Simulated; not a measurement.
Entries from a set of simulations; values are calculated unless marked as measured.

**linear Co chain, moments started antiparallel under tension and compression**

The cell holds 2 atoms: 2 Co. Its edges and angles: a = 7.500 Å, b = 7.500 Å, c = 4.328 Å, α = 90.0°, β = 90.0°, γ = 90.0°. Vacuum lies along a and b. The structure's axis is c.

```yaml
method: DFT PBE, plane waves, PAW; relaxation of a chain's period (and 2 further levels or steps)
program: unnamed code
settings_of_one_run: cutoff 420 eV, 1×1×17 k-mesh, Fermi-Dirac occupations, smearing width 0.05 eV, collinear spin, starting moments 2 -2 μB
cost: 11 runs, 44 min in all on 4 threads of Arm Neoverse N1, shared host (the runs of this entry)
notes: In doubt: warnings of the run leave room for a lower electronic state (in some of the runs), so energies may not be the lowest and differences between runs may mislead. The run is spin-polarised, with a total moment of 0.00 μB a cell (absolute 3.38). Values taken over the cell’s volume include its vacuum. The program’s warnings: other magnetic order. No search over magnetic orders was made; another may lie lower.
relaxed_cell_length: 4.328 Å
conductance_at_period_x_0p88: 4.98 G₀
conductance_at_period_x_1p0: 3.99 G₀
conductance_at_period_x_1p13: 1.98 G₀
conductance_at_period_x_1p3: 1.38 G₀
absolute_moment_at_period_x_0p88: 2.95 μB
absolute_moment_at_period_x_1p0: 3.30 μB
absolute_moment_at_period_x_1p3: 4.83 μB
```

The moment is 2.95 μB at the shortest period and 4.83 μB at the longest, as longer bonds narrow the bands. The conductance goes from 4.98 G₀ at the shortest period to 1.38 G₀ at the longest, while the magnetic state changes too.

[Logs are printed without paths, hosts, clocks, repeated set-up lines and the standing remarks that a program may print on its own settings, such as how far it seeks lower states.]

[Hosts, paths, dates, database ids (printed as entryN), source tags and the programs' standing remarks are cut or masked in the printed files.]
